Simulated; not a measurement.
# arsenene bilayer, AA: gap against applied field, fitted and tested on a withheld row

System: arsenene bilayer, AA, 4 As in the cell. Cell as run: a = 3.580, b = 3.580, c = 23.781 Å, angles 90.0, 90.0, 120.0°, 4 atoms. From the study “Arsenene bilayer (AA) in a perpendicular field”.

Method: plane-wave DFT, PBE-D3(BJ), built-in PAW; response to a field along the normal, atoms held. Semilocal functionals give gaps that are too small, and excitons are not included. The field series itself is without spin-orbit coupling.

The smaller of the gaps on the path and on the k-mesh, counted as 0 under 0.03 eV.

The table, with one value held back:

```csv
applied field (V/Å),gap (eV)
-0.05,0.7115
0,0.7117
0.05,0.7115
0.1,?
0.2,0.7084
0.3,0.7044
```

**Question.** Fit the rows given and predict the gap at applied field = 0.1 V/Å.

**Law.** A field shifts band edges to first order where they sit on different layers and to second order through mixing, so the gap is fitted as a parabola in the field. In symbols, E_g = c0 + c1 F + c2 F², with gap in eV.

**Fit.** Least squares on 5 rows gives c0 = 0.711695, c1 = -3.4821e-4 and c2 = -0.080019.

```csv
applied field (V/Å),computed,fit,computed − fit
-0.05,0.7115,0.71151,-0.00001
0,0.7117,0.71169,0.00001
0.05,0.7115,0.71148,0.00002
0.2,0.7084,0.70842,-0.00002
0.3,0.7044,0.70439,0.00001
```

The linear term is -3.5e-4 eV per V/Å and the quadratic one -0.08 eV per (V/Å)².

**Prediction.** At applied field = 0.1 V/Å the law predicts 0.71086 eV. The computed value is 0.7109 eV, within one unit of its last digit of the prediction. The row lies between fitted rows, so this is an interpolation. The miss is of the size of the rounding of the printed values.

Wall times in the study that this comes from, which may hold more runs than are used here (PBE-D3(BJ), As, 4 atoms, k-mesh 18×18×1, cutoff 420 eV), all on 4 threads of Arm Neoverse V2, shared host:

| run | runs | wall time |
| --- | --- | --- |
| SCF, bands and DOS | 2 | 23 s each |
| SCF and bands | 4 | 14 to 15 s each |

[Logs are printed without paths, hosts, clocks, repeated set-up lines and the standing remarks that a program may print on its own settings, such as how far it seeks lower states.]

[Hosts, paths, dates, database ids (printed as entryN), source tags and the programs' standing remarks are cut or masked in the printed files.]

[Maps of the electrostatic potential energy from the program leave out the sawtooth potential of an applied field or a dipole correction, so their vacuum need not be flat; planar profiles and work functions include it.]
